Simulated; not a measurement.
# Pt chain started as a zigzag under tension and compression

Wanted: energy, moment and open channels of the Pt chain started as a zigzag from 12 % compression to 30 % stretch.

Main program and level: unnamed code; DFT PBE, plane waves, PAW; relaxation of a chain's period, in the first sound run; inputs show where later runs differ.

## Step 1: The structure

The cell holds 2 atoms: 2 Pt. Cell: a = 9.000 Å, b = 7.500 Å, c = 4.563 Å, α = 90.0°, β = 90.0°, γ = 90.0°. Vacuum lies along a and b. The structure's axis is c.

## Step 2: The relaxed wire

Band widths follow the bond lengths, so the chain is relaxed first. The atoms and the third cell vector are free; the box across stays fixed as vacuum. Moments are seeded so that a magnetic state can form if it lies lower. A Fermi-Dirac smearing is set since the result may be a metal. The pressure printed is a third of the stress's trace over the whole box, vacuum included; only the stress along the axis is relaxed.

input.yaml

```yaml
crystal:
  lattice:
    - [9.0, 0.0, 0.0]
    - [0.0, 7.5, 0.0]
    - [0.0, 0.0, 4.5630731599]
  atoms:
    - { symbol: Pt, position: [0.432604749, 0.5, 0.0], spin: 0.6 }
    - { symbol: Pt, position: [0.567395251, 0.5, 0.5], spin: 0.6 }
magnetization:
  spin_polarized: true
kpoints:
  mp_grid: { grid: [1, 1, 18] }
scf:
  occupations: { method: fermi_dirac, width: 0.05 }
hamiltonian:
  xc: pbe
relax:
  cell: { fix: [a, b, alpha, beta, gamma] }
  max_steps: 60
```

On the command line:

```
dft run input.yaml --threads 4 --pin off --max-ram 8192MiB --backend cpu --events-out ev --progress --plain --runs-dir out
```

The runs that follow: strain along the wire, period over the relaxed period 0.88, k-mesh 1×1×22; the chain at a fixed length, period over the relaxed period 0.88, k-mesh 1×1×22; at a strained period, period over the relaxed period 0.92, k-mesh 1×1×21; at a set period, period over the relaxed period 0.92, k-mesh 1×1×21; strain along the wire, period over the relaxed period 0.96, k-mesh 1×1×20; the chain at a fixed length, period over the relaxed period 0.96, k-mesh 1×1×20; strain along the wire, period over the relaxed period 1, k-mesh 1×1×19; at a set period, period over the relaxed period 1, k-mesh 1×1×19; at a strained period, period over the relaxed period 1.04, k-mesh 1×1×19; the chain at a fixed length, period over the relaxed period 1.04, k-mesh 1×1×19; strain along the wire, period over the relaxed period 1.08, k-mesh 1×1×18; at a set period, period over the relaxed period 1.08, k-mesh 1×1×18; strain along the wire, period over the relaxed period 1.13, k-mesh 1×1×17; the chain at a fixed length, period over the relaxed period 1.13, k-mesh 1×1×17; at a strained period, period over the relaxed period 1.2, k-mesh 1×1×16; at a set period, period over the relaxed period 1.2, k-mesh 1×1×16; at a strained period, period over the relaxed period 1.3, k-mesh 1×1×15; the series together; at a set period, period over the relaxed period 1.3, k-mesh 1×1×15; comparing the runs; the same system on other settings: scf.n_extra_bands = 32.

Q: Predict the conductance at period × 0.88, conductance at period × 1.3 and absolute moment at period × 0.88.

The moment is 1.42 μB at the shortest period and 2.40 μB at the longest; it jumps by 2.40 μB between two neighbouring lengths, a change of magnetic state rather than a smooth growth. The conductance goes from 1.19 G₀ at the shortest period to 2.92 G₀ at the longest, while the magnetic state changes too. At the relaxed period it forms two rows 1.01 Å apart, with 2.36 Å between atoms of unlike rows and 4.26 Å along a row: a zigzag.

- relaxed cell length: 4.259 Å
- conductance at period × 0.88: 1.19 G₀
- conductance at period × 1.0: 2.00 G₀
- conductance at period × 1.13: 2.60 G₀
- conductance at period × 1.3: 2.92 G₀
- absolute moment at period × 0.88: 1.42 μB
- absolute moment at period × 1.0: 0 μB
- absolute moment at period × 1.3: 2.40 μB

Transport is coherent and elastic here: the atoms are frozen, so scattering by vibrations plays no part. Spin-orbit coupling is left out, which matters for the bands of heavy atoms. No search over magnetic orders was made; another may lie lower.

Wall times in the study that this comes from, which may hold more runs than are used here (PBE, spin-polarised, Pt, 2 atoms, cutoff 420 eV):

| run | k-mesh | hardware | runs | wall time |
| --- | --- | --- | --- | --- |
| cell relaxation | 1×1×18 | 4 threads of Intel Xeon Platinum 8488C (Sapphire Rapids), overloaded host | 1 | 58 s |
| relaxation of atoms | 1×1×22 | 4 threads of Intel Xeon Platinum 8488C (Sapphire Rapids), overloaded host | 1 | 42 s |
| SCF and transmission | 1×1×15 to 1×1×22 | 4 threads of Intel Xeon Platinum 8488C (Sapphire Rapids), shared host | 9 | 44 s to 2.1 min each |
| relaxation of atoms | 1×1×15 to 1×1×21 | 4 threads of Intel Xeon Platinum 8488C (Sapphire Rapids), shared host | 8 | 8.6 to 37 s each |
| SCF and transmission (altered settings) | 1×1×19 | 4 threads of Intel Xeon Platinum 8488C (Sapphire Rapids), shared host | 1 | 57 s |

[Logs are printed without paths, hosts, clocks, repeated set-up lines and the standing remarks that a program may print on its own settings, such as how far it seeks lower states.]

[Hosts, paths, dates, database ids (printed as entryN), source tags and the programs' standing remarks are cut or masked in the printed files.]
